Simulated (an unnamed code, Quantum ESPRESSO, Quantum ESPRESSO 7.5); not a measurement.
**Band edges of 1T-CaCl2, 1 layer under strain**

Wanted: deformation of the bands of 1T-CaCl2, 1 layer, driven from Python.

Calculated with Quantum ESPRESSO 7.5; plane-wave DFT, PBE, GBRV ultrasoft pseudopotentials (geometry by the unnamed code with PAW datasets; geometry under PBE).

### Step 1. Set-up

The cell holds 3 atoms: 2 Cl and 1 Ca. Its edges and angles: a = 3.762 Å, b = 3.762 Å, c = 18.247 Å, α = 90.0°, β = 90.0°, γ = 120.0°. It derives from CaCl2. Vacuum lies along c.

This sheet is a model structure: its symmetry is held, and its stability is not tested here.

### Step 2. Geometry from the unnamed code

A relaxation in the unnamed code fixes the structure of this slab for the runs on it.

The input, input.yaml:

```yaml
crystal:
  lattice:
    - [3.762452, 0.0, 0.0]
    - [-1.881226, 3.2583790125, 0.0]
    - [0.0, 0.0, 18.2473141615]
  atoms:
    - { symbol: Cl, position: [0.6666666667, 0.3333333333, 0.4110193935] }
    - { symbol: Ca, position: [0.0, 0.0, 0.5] }
    - { symbol: Cl, position: [0.3333333333, 0.6666666667, 0.5889806065] }
kpoints:
  mp_grid: { grid: [12, 12, 1] }
hamiltonian:
  xc: pbe
scf:
  occupations: { method: fermi_dirac, width: 0.05 }
  convergence: { dr2_threshold: 1.0e-08 }
efield:
  axis: 3
  dipole_correction: true
  ramp_position: 0.97
  ramp_width: 0.04
relax:
  f_tol: 0.01
  cell: { fix: [c, alpha, beta] }
output:
  write_potential: true
  write_density: true
  volumetric_format: npy
```

Run with:

```console
> dft run input.yaml --threads 2 --pin off --max-ram 4096MiB --backend cpu --events-out ev --progress --plain --runs-dir out
```

Numbers of over 12 decimals in the logs are rounded to 6 here.

The log of the run:

```text
Warning: relax.cell: scf.convergence.dr2_threshold = 1e-8 eV is looser than the 3e-10 eV advised for a relaxation that steers and ends on the stress (1e-10 eV for each atom of the cell: 3). What an SCF threshold leaves in a stress goes as its square root, and in the free energy as the threshold itself, and one threshold admits the most on a small cell: [figures from the program's tests cut] Set scf.convergence.dr2_threshold to 3e-10 eV or tighter. The threshold is an SCF's pass mark: one that does not reach it within its budget of iterations ends unconverged, or closes short of it on a stop that the run arms, and scf.convergence.dr2_threshold's page says what that costs each kind of run
Engine: dft, aarch64-unknown-linux-gnu
Pseudopotentials: kind: paw
Pseudopotential: Cl, paw, valence charge 7, recommended cutoff 420 eV (normal), Cl.paw
Pseudopotential: Ca, paw, valence charge 10, recommended cutoff 420 eV (normal), Ca.paw
Functional definition: PBE
  parameter kappa = 0.804
  parameter beta = 0.066725
  exchange = pbe_x(kappa = kappa, mu = beta*pi^2/3)
  correlation = pbe_c(beta = beta)
Crystal: 3 atoms, lattice volume = 223.703 Å³
Basis set: ecut = 420 eV, 4393 PW (Γ), exchange–correlation on 54×54×250 points (8 copies of the dense FFT grid, shifted against one another)
Bands: 16, of which v1, the nominal top of the filled ones, is band 12 counted from 1 (11 counted from 0)
Symmetry: 6 space group operations
k-points: 19 of 144 (time reversal used)
Non-local potential: Cl, projectors of the file, l = 0: 2, l = 1: 2, l = 2: 2
Non-local potential: Ca, projectors of the file, l = 0: 3, l = 1: 2, l = 2: 2
PAW form: soft (Blöchl's): semilocal exchange-correlation on the pseudo side does not see the compensation charge
PAW one-centre angular grid: Cl, 110 points (default); XC on 64 Gauss nodes
PAW one-centre angular grid: Ca, 110 points (default); XC on 64 Gauss nodes
Initial density: superposition of atomic densities (neutral atoms: chi_scale 0, normalization atom), corrected by the library's trained network
Initial wavefunctions: pseudopotential atomic-orbital guess
Functional: x = pbe(κ = 0.804, μ = 0.219515), c = pbe(β = 0.066725)
SCF iter   1: F=—  HF=-3982.791025 eV  |F-HF|=—  |Δ(HF+E_count)|=         —  Δρ=5.24e-4  dr2=3.98e-3  ethr=1.77e-3  p=-0.000 e·Å  D=-7.52e-5 V/Å  ΔV_dip=0.00 eV  dr2_dipole=4.24e-11  V_vac-E_F(+/−)=5.53/5.53 eV  ⟨swp⟩=12.6  Hψ=2748  notcnv=0
efield: sawtooth ramp at fractional position 0.9700 (set: `efield.ramp_position`, or a place that a band, a saddle search or an elastic batch's reference lends), width 0.0400; the density the first Hamiltonian is built on has a dipole p = -0.000 e·Å; the dipole correction subtracts the counter field D = -7.52e-5 V/Å, which shifts the + side's vacuum level by +0.00 eV against the − side's; the planar-averaged density in the ramp window peaks in size at 3.7e-6 e/Å³
preconditioner: auto → none  [insulator: Δε(μ)=5.038 eV  Ē_g=14.967 eV  σ=0.050 eV  W_gap=1.00  n_scr=10 (ndim 8)  ℏωp=11.6 eV  f_vac=0.643  D(μ)=0.00/eV (n_scr^D=0)  ε∞_Penn≈1.6]
SCF iter   2: F=—  HF=-3982.795204 eV  |F-HF|=—  |Δ(HF+E_count)|=   4.18e-3  Δρ=1.02e-3  dr2=8.73e-3  ethr=1.66e-5  p=-0.000 e·Å  D=-7.94e-5 V/Å  ΔV_dip=0.00 eV  dr2_dipole=3.41e-8  V_vac-E_F(+/−)=5.70/5.70 eV  ⟨swp⟩=2.3  Hψ=717  notcnv=0
SCF iter   3: F=—  HF=-3982.793151 eV  |F-HF|=—  |Δ(HF+E_count)|=   2.05e-3  Δρ=3.35e-4  dr2=8.88e-4  ethr=1.66e-5  p=-0.000 e·Å  D=-2.89e-5 V/Å  ΔV_dip=0.00 eV  dr2_dipole=1.64e-9  V_vac-E_F(+/−)=5.67/5.67 eV  ⟨swp⟩=2.0  Hψ=493  notcnv=0
SCF iter   4: F=—  HF=-3982.793234 eV  |F-HF|=—  |Δ(HF+E_count)|=   8.26e-5  Δρ=1.62e-4  dr2=1.56e-4  ethr=3.70e-6  p=-0.000 e·Å  D=-3.11e-5 V/Å  ΔV_dip=0.00 eV  dr2_dipole=9.73e-9  V_vac-E_F(+/−)=5.68/5.68 eV  ⟨swp⟩=3.0  Hψ=635  notcnv=0
SCF iter   5: F=—  HF=-3982.793210 eV  |F-HF|=—  |Δ(HF+E_count)|=   2.35e-5  Δρ=4.54e-5  dr2=2.40e-5  ethr=6.51e-7  p=0.000 e·Å  D=4.97e-5 V/Å  ΔV_dip=-0.00 eV  dr2_dipole=2.45e-8  V_vac-E_F(+/−)=5.69/5.69 eV  ⟨swp⟩=2.2  Hψ=416  notcnv=0
SCF iter   6: F=—  HF=-3982.793220 eV  |F-HF|=—  |Δ(HF+E_count)|=   9.39e-6  Δρ=2.98e-5  dr2=7.89e-6  ethr=1.00e-7  p=-0.000 e·Å  D=-6.71e-5 V/Å  ΔV_dip=0.00 eV  dr2_dipole=4.48e-8  V_vac-E_F(+/−)=5.69/5.69 eV  ⟨swp⟩=2.2  Hψ=394  notcnv=0
SCF iter   7: F=—  HF=-3982.793185 eV  |F-HF|=—  |Δ(HF+E_count)|=   3.51e-5  Δρ=1.49e-5  dr2=1.88e-6  ethr=3.29e-8  p=0.000 e·Å  D=4.17e-5 V/Å  ΔV_dip=-0.00 eV  dr2_dipole=1.79e-8  V_vac-E_F(+/−)=5.69/5.69 eV  ⟨swp⟩=2.1  Hψ=417  notcnv=0
SCF iter   8: F=—  HF=-3982.793184 eV  |F-HF|=—  |Δ(HF+E_count)|=   4.61e-7  Δρ=6.55e-6  dr2=3.15e-7  ethr=7.84e-9  p=-0.000 e·Å  D=-4.85e-6 V/Å  ΔV_dip=0.00 eV  dr2_dipole=2.78e-10  V_vac-E_F(+/−)=5.70/5.70 eV  ⟨swp⟩=2.3  Hψ=466  notcnv=0
SCF iter   9: F=-3982.793184 eV  HF=-3982.793184 eV  |F-HF|=2.28e-9  |Δ(HF+E_count)|=   8.62e-8  Δρ=9.40e-7  dr2=3.44e-9  ethr=4.17e-11  p=-0.000 e·Å  D=-4.93e-7 V/Å  ΔV_dip=0.00 eV  dr2_dipole=6.21e-12  V_vac-E_F(+/−)=5.70/5.70 eV  ⟨swp⟩=7.3  Hψ=2102  notcnv=0
SCF 1 converged in 9 iterations: F = -3982.793184 eV  dr2 = 3.44e-9
  greatest PAW one-centre occupation: 0.995 electrons in one spin orbital (limit 2), on the Ca atom at site 1 (counted from 0), in its partial waves of l = 0
relax step   1: F+E_penalty+E_count = -3982.79318418 eV  Δ(F+E_penalty+E_count) = +0.000e0 eV  max|allowed force component| = 2.576e-1 eV/Å  Δτ_max = 0.0000 Å  P = +0.974 GPa  Ω = 223.703 Å³  fix = [c, alpha, beta]  reactions: c -0.599 GPa  (9 SCF iters, accepted)
Crystal: 3 atoms, lattice volume = 246.049 Å³
Basis set: ecut = 420 eV, 4873 PW (Γ), exchange–correlation on 54×54×250 points (8 copies of the dense FFT grid, shifted against one another)
Initial density: handed on by an earlier stage of this run
Initial wavefunctions: those handed on with the density
iter 1 solved again at ethr=2.21e-4 eV; its pass at ethr=3.10e-3 eV (dr2=5.31e-2 eV) is discarded
SCF iter   1: F=—  HF=-3983.010842 eV  |F-HF|=—  |Δ(HF+E_count)|=         —  Δρ=3.42e-3  dr2=5.25e-2  ethr=2.21e-4  p=-0.000 e·Å  D=-7.95e-7 V/Å  ΔV_dip=0.00 eV  dr2_dipole=1.99e-11  V_vac-E_F(+/−)=5.40/5.40 eV  ⟨swp⟩=1.0  Hψ=2552  notcnv=0
[...]
SCF 3 converged in 7 iterations: F = -3983.061314 eV  dr2 = 8.44e-10
relax step   3: F+E_penalty+E_count = -3983.06131430 eV  Δ(F+E_penalty+E_count) = -6.280e-2 eV  max|allowed force component| = 1.078e-1 eV/Å  Δτ_max = 0.0246 Å  P = -0.118 GPa  Ω = 267.811 Å³  energy of the carried Pulay correction = -3.396e-4 eV  fix = [c, alpha, beta]  reactions: c -0.187 GPa  (7 SCF iters, accepted)
[...]
relax step   4: F+E_penalty+E_count = -3983.06413659 eV  Δ(F+E_penalty+E_count) = -2.822e-3 eV  max|allowed force component| = 1.445e-2 eV/Å  Δτ_max = 0.0262 Å  P = -0.017 GPa  Ω = 269.035 Å³  energy of the carried Pulay correction = -3.481e-4 eV  fix = [c, alpha, beta]  reactions: c -0.027 GPa  (6 SCF iters, accepted)
[...]
relax step   5: F+E_penalty+E_count = -3983.06418667 eV  Δ(F+E_penalty+E_count) = -5.008e-5 eV  max|allowed force component| = 5.684e-4 eV/Å  Δτ_max = 0.0037 Å  P = -0.001 GPa  Ω = 269.181 Å³  energy of the carried Pulay correction = -3.492e-4 eV  fix = [c, alpha, beta]  reactions: c -0.004 GPa  (4 SCF iters, accepted)
Basis set: ecut = 420 eV, 5221 PW (Γ), exchange–correlation on 60×60×250 points (8 copies of the dense FFT grid, shifted against one another)
Initial wavefunctions: pseudopotential atomic-orbital guess (no wavefunctions were taken with the density)
iter 1 solved again at ethr=9.40e-6 eV; its pass at ethr=3.10e-3 eV (dr2=2.26e-3 eV) is discarded
SCF iter   1: F=—  HF=-3983.065307 eV  |F-HF|=—  |Δ(HF+E_count)|=         —  Δρ=1.09e-4  dr2=3.59e-6  ethr=9.40e-6  p=0.000 e·Å  D=3.15e-7 V/Å  ΔV_dip=-0.00 eV  dr2_dipole=4.51e-14  V_vac-E_F(+/−)=5.23/5.23 eV  ⟨swp⟩=2.5  Hψ=3289  notcnv=0
efield: sawtooth ramp at fractional position 0.9700 (set: `efield.ramp_position`, or a place that a band, a saddle search or an elastic batch's reference lends), width 0.0400; the density the first Hamiltonian is built on has a dipole p = 0.000 e·Å; the dipole correction subtracts the counter field D = 3.15e-7 V/Å, which shifts the + side's vacuum level by -0.00 eV against the − side's; the planar-averaged density in the ramp window peaks in size at 3.0e-7 e/Å³
eigensolver tolerance schedule: the retry pair's looser diagonalisation over-reported the residual by 626.43 of it (diagonalisation noise at an unbounded share of the residual, at the tolerance the schedule requests for it); recorded, not acted on — ethr = c·dr2/N_el stays at c = 1.0e-1
preconditioner: auto → Resta (q_TF=auto, 1.824 Å⁻¹)  ε∞=1.7  [insulator: Δε(μ)=5.799 eV  Ē_g=10.654 eV  σ=0.050 eV  W_gap=1.00  n_scr=28 (ndim 8)  ℏωp=9.1 eV  f_vac=0.669  D(μ)=0.00/eV (n_scr^D=0)  ε∞_Penn≈1.7  vacuum switching on, ρ_ref=8.2e-3 e/Å³]
SCF iter   2: F=—  HF=-3983.065522 eV  |F-HF|=—  |Δ(HF+E_count)|=   2.15e-4  Δρ=5.52e-5  dr2=9.03e-7  ethr=1.50e-8  p=0.000 e·Å  D=2.35e-7 V/Å  ΔV_dip=-0.00 eV  dr2_dipole=4.48e-18  V_vac-E_F(+/−)=5.23/5.23 eV  ⟨swp⟩=2.7  Hψ=631  notcnv=0
SCF iter   3: F=—  HF=-3983.065619 eV  |F-HF|=—  |Δ(HF+E_count)|=   9.72e-5  Δρ=3.29e-6  dr2=2.16e-8  ethr=3.76e-9  p=0.000 e·Å  D=2.54e-7 V/Å  ΔV_dip=-0.00 eV  dr2_dipole=1.61e-14  V_vac-E_F(+/−)=5.23/5.23 eV  ⟨swp⟩=2.0  Hψ=456  notcnv=0
SCF iter   4: F=-3983.065620 eV  HF=-3983.065620 eV  |F-HF|=5.17e-9  |Δ(HF+E_count)|=   1.13e-7  Δρ=1.13e-6  dr2=1.17e-9  ethr=4.17e-11  p=0.000 e·Å  D=2.10e-7 V/Å  ΔV_dip=-0.00 eV  dr2_dipole=3.33e-14  V_vac-E_F(+/−)=5.23/5.23 eV  ⟨swp⟩=12.2  Hψ=2304  notcnv=0
SCF 6 converged in 4 iterations: F = -3983.065620 eV  dr2 = 1.17e-9
relax step   6: F+E_penalty+E_count = -3983.06561951 eV  Δ(F+E_penalty+E_count) = -1.433e-3 eV  max|allowed force component| = 7.164e-4 eV/Å  Δτ_max = 0.0000 Å  P = +0.008 GPa  Ω = 269.181 Å³  fix = [c, alpha, beta]  reactions: c -0.001 GPa  stress off target by 1.30e-2 GPa on what of the cell is left free  SCF on the basis re-selected at this cell (its energy is not comparable with the rows above)  (4 SCF iters)
basis re-selected at this cell: Δ(F+E_penalty+E_count) = -1.433e-3 eV, ΔP = +0.009 GPa vs the last step (what re-selecting the basis moved, of the pressure what is left beyond the Pulay correction that the steps carried, after the strain that the cell walked since its last selection, with what the two solves' SCF thresholds leave and, on support functions, any second-order correction that the steps lacked; it is no measure of the basis error at this ecutwfc). The dense FFT grid was sized anew with the basis: this SCF ran on 30×30×125 points, the steps before it on 27×27×125, so part of this shift can come from that change (see relax.cell in the input reference). [rest of the remark cut]
WARN: The output density's exchange-correlation potential varies sharply where the density is thin. Do not read a vacuum level from v_tot or v_xc, or from such a field of the output density. On a cell that repeats whose density bears no net charge and no dipole along the vacuum's axis use v_es (v_loc + v_h of the components); under efield.dipole_correction with no amplitude use v_es + v_field, which holds any externa [...]
SCF converged after 4 iterations
Free energy (F): -3983.065620 eV
Harris-Foulkes:  -3983.065620 eV  (|F-HF|=5.17e-9)
Internal energy: -3983.065620 eV  (E = F + TS)
E sigma→0 (E₀):  -3983.065620 eV
Fermi energy:    -2.227490 eV
Dipole field:    D = 0.000000 V/Å  (p = 0.000001 e·Å, saw-weighted, corrected)
Work function:   Φ+ = 5.2289 eV   Φ− = 5.2289 eV
Levels:          The Fermi level and band energies are counted from a zero that moves with the ramp; work functions are not
--- Per-component energies (eV) ---
  E_band       = -374.185237
  E_kinetic    = 600.536909
  E_local      = -7690.681405  (includes V_loc(G=0)·N_el)
  E_nonlocal   = 120.231307
  E_hartree    = 3535.221949
  E_xc         = -352.483308
  E_vxc        = -416.454046  (∫ρ·V_xc dr)
  E_paw        = -2176.952101  (= ΣΔE_a)
  E_vpaw       = -58.262628  (= ΣTr[D̂ρ^β])
  E_aug_tail   = 0.000174  (compensation charges beyond the density's cutoff)
  E_efield     = 0.000000  (sawtooth field / dipole correction)
  E_vefield    = -0.000002  (∫n·V_field dr)
  E_ewald      = 1981.060856
  E_smearing   = -0.000000  (= −TS)
  E_closure    = -0.000000  (closes the sum)
  Σ components = -3983.065620   (vs F -3983.065620, Δ=0.00e0)
--- Forces (eV/Å), atoms counted from 1 ---
  atom   1  Cl    -0.00000000     0.00000000     0.00071555
  atom   2  Ca     0.00000000     0.00000000     0.00000078
  atom   3  Cl     0.00000000    -0.00000000    -0.00071638
  max |Σ_I F_I| component: 4.68e-8 eV/Å
--- Stress (GPa, compression-positive) ---
        0.012979       0.000000       0.000000
        0.000000       0.012979       0.000000
        0.000000       0.000000      -0.001192
  P = ⅓ Tr σ = 0.0083 GPa (0.083 kbar)
--- Band table (eV; the first three rows and the last of 19) ---
  k-point 0: bands = [... 8 lower, -6.0734, -5.2950, -5.2950, -5.2773, 0.9136, 1.2732, 1.2732, 1.9335]
  k-point 1: bands = [... 8 lower, -6.0656, -5.3985, -5.3253, -5.2345, 1.0554, 1.2344, 1.3454, 1.9401]
  k-point 2: bands = [... 8 lower, -6.0431, -5.6374, -5.4072, -5.1739, 1.0332, 1.5317, 1.5426, 1.9363]
  k-point 18: bands = [... 8 lower, -6.4831, -5.7956, -5.5941, -5.5941, 1.4932, 1.7274, 1.7274, 2.8702]
--- Relaxed structure (5 steps of the walk, 5 accepted, 1 SCFs on fresh bases) ---
  F+E_penalty+E_count = -3983.06561951 eV   max|allowed force component| = 7.164e-4 eV/Å   (the final SCF, on the basis selected at the relaxed cell)
  cell:  # Å, volume = 269.1812 Å³
    - [4.127219, 0, 0]
    - [-2.063610, 3.574277, 0]
    - [0, 0, 18.2473141615]
  atoms:
    - { symbol: Cl, position: [0.666667, 0.333333, 0.423160] }
    - { symbol: Ca, position: [0, 0, 0.500000] }
    - { symbol: Cl, position: [0.333333, 0.666667, 0.576840] }
```

Run time: 18 s. Hardware: 2 threads of Arm Neoverse V1, shared host; peak memory 0.45 GiB.

Relaxation path:

```
step  energy less that of the first step (eV)  largest force component (eV/Å)  pressure (GPa)  volume (Å³)
   1                                   0.0000                          0.2576            0.97       223.70
   2                                  -0.2053                          0.1785            0.85       246.05
   3                                  -0.2681                          0.1078           -0.12       267.81
   4                                  -0.2710                          0.0144           -0.02       269.03
   5                                  -0.2710                          0.0006            0.00       269.18
  6*                                  -0.2724                          0.0007            0.01       269.18
```

Relaxation steps marked * repeat the geometry before them on a plane-wave basis chosen anew for their cell, so energy and pressure can jump there.

```
cell as run  before  after  change
      a (Å)   3.762  4.127  +9.7 %
      b (Å)   3.762  4.127  +9.7 %
```

The atoms that moved most (Å, along periodic axes as changes of fractional coordinates times the final cell, across vacuum about the mean position):

```
atom     dx     dy      dz  length
 Cl1  0.000  0.000   0.222   0.222
 Cl3  0.000  0.000  -0.222   0.222
```

Final coordinates:

```cif
data_structure
_symmetry_space_group_name_H-M 'P 1'
_symmetry_Int_Tables_number 1
_cell_length_a 4.1272
_cell_length_b 4.1272
_cell_length_c 18.2473
_cell_angle_alpha 90.000
_cell_angle_beta 90.000
_cell_angle_gamma 120.000
_cell_volume 269.18
loop_
_atom_site_label
_atom_site_type_symbol
_atom_site_fract_x
_atom_site_fract_y
_atom_site_fract_z
_atom_site_occupancy
Cl1 Cl 0.66667 0.33333 0.42316 1
Ca2 Ca 0.00000 0.00000 0.50000 1
Cl3 Cl 0.33333 0.66667 0.57684 1
```

Numbers from this step:

* free energy: -3983.0656 eV
* Fermi energy: -2.227 eV
* gap by band count: 5.799 eV
* symmetry operations: 6
* dipole along the normal: 6.27e-7 e·Å
* vacuum level at the upper face over a Fermi level inside the gap: 5.229 eV
* vacuum level at the lower face over a Fermi level inside the gap: 5.229 eV

(Continued in part 2 of 2.)

[Logs are printed without paths, hosts, clocks, repeated set-up lines and the standing remarks that a program may print on its own settings, such as how far it seeks lower states.]

[Hosts, paths, dates, database ids (printed as entryN), source tags and the programs' standing remarks are cut or masked in the printed files.]

[Maps of the electrostatic potential energy from the unnamed code leave out the sawtooth potential of an applied field or a dipole correction, so their vacuum need not be flat; planar profiles and work functions include it.]
